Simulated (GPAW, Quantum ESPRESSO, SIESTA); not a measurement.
# bcc W: electronic free energy of the static lattice less the lowest against volume, fitted and tested on a withheld row

System: bcc W, 1 W in the cell, space group Im-3m.

Method: Kohn-Sham DFT, PBE, GBRV 1.5 ultrasoft pseudopotentials, plane waves (Quantum ESPRESSO 7.5). Settings shared by all rows: setting pp gbrv-pbe-1.5, setting xc PBE, setting ecut 45, setting ecutrho 270, setting stress on, setting alpha 0.3, setting mix plain, setting width 0.1, setting sym 1, setting ε 1.00e-8, setting k (14, 14, 14), 14×14×14 k-mesh.

Each row is one run; the cell is scaled evenly and the fractional positions agree within 0.0002.

The table, with one value held back (times on 2 MPI ranks of Arm Neoverse V2, shared host):

| volume (Å³/atom) | electronic free energy of the static lattice less the lowest (meV/atom) | time |
| --- | --- | --- |
| 14.793 | 127.0 | 6 s |
| 15.114 | 71.5 | 5.9 s |
| 15.436 | ? | 5.9 s |
| 15.757 | 9.4 | 6 s |
| 16.079 | 0.0 | 6.2 s |
| 16.4 | 2.8 | 6.2 s |
| 16.722 | 17.1 | 6.2 s |
| 17.043 | 41.5 | 6.2 s |
| 17.365 | 75.1 | 5.7 s |

Choose a law, fit it, and give the withheld electronic free energy of the static lattice less the lowest (volume = 15.436 Å³/atom).

**Law.** Energy against volume follows the Birch–Murnaghan form, which is a polynomial in the Eulerian strain: third order, a cubic in t = (V/16.079)^(−2/3) − 1. In symbols, E = c0 + c1 t + c2 t² + c3 t³, with electronic free energy of the static lattice less the lowest in meV/atom.

**Fit.** Least squares on 8 rows gives c0 = -0.082911, c1 = 230.063, c2 = 34778.6 and c3 = 1985.37.

| volume (Å³/atom) | t | computed | fit | computed − fit |
| --- | --- | --- | --- | --- |
| 14.793 | 0.057147 | 127.0 | 127.01 | -0.01 |
| 15.114 | 0.042125 | 71.5 | 71.47 | 0.03 |
| 15.757 | 0.013578 | 9.4 | 9.46 | -0.06 |
| 16.079 | 0 | 0.0 | -0.08 | 0.08 |
| 16.4 | -0.013092 | 2.8 | 2.86 | -0.06 |
| 16.722 | -0.025802 | 17.1 | 17.10 | 0.00 |
| 17.043 | -0.038073 | 41.5 | 41.46 | 0.04 |
| 17.365 | -0.050002 | 75.1 | 75.12 | -0.02 |

The slope vanishes at t = -0.003308, so the minimum lies at V = 16.079 × (1 + t)^(−3/2) = 16.16 Å³/atom. There B = V d²E/dV² = (4/9)(1 + t)² (d²E/dt²) / V = 304 GPa.

**Prediction.** At volume = 15.436 Å³/atom, t = 0.027581, so the law predicts 32.76 meV/atom. The computed value is 32.8 meV/atom, within one unit of its last digit of the prediction. The row lies between fitted rows, so this is an interpolation. The miss is of the size of the rounding of the printed values.

[Hosts, paths, dates, database ids (printed as entryN), source tags and the programs' standing remarks are cut or masked in the printed files.]
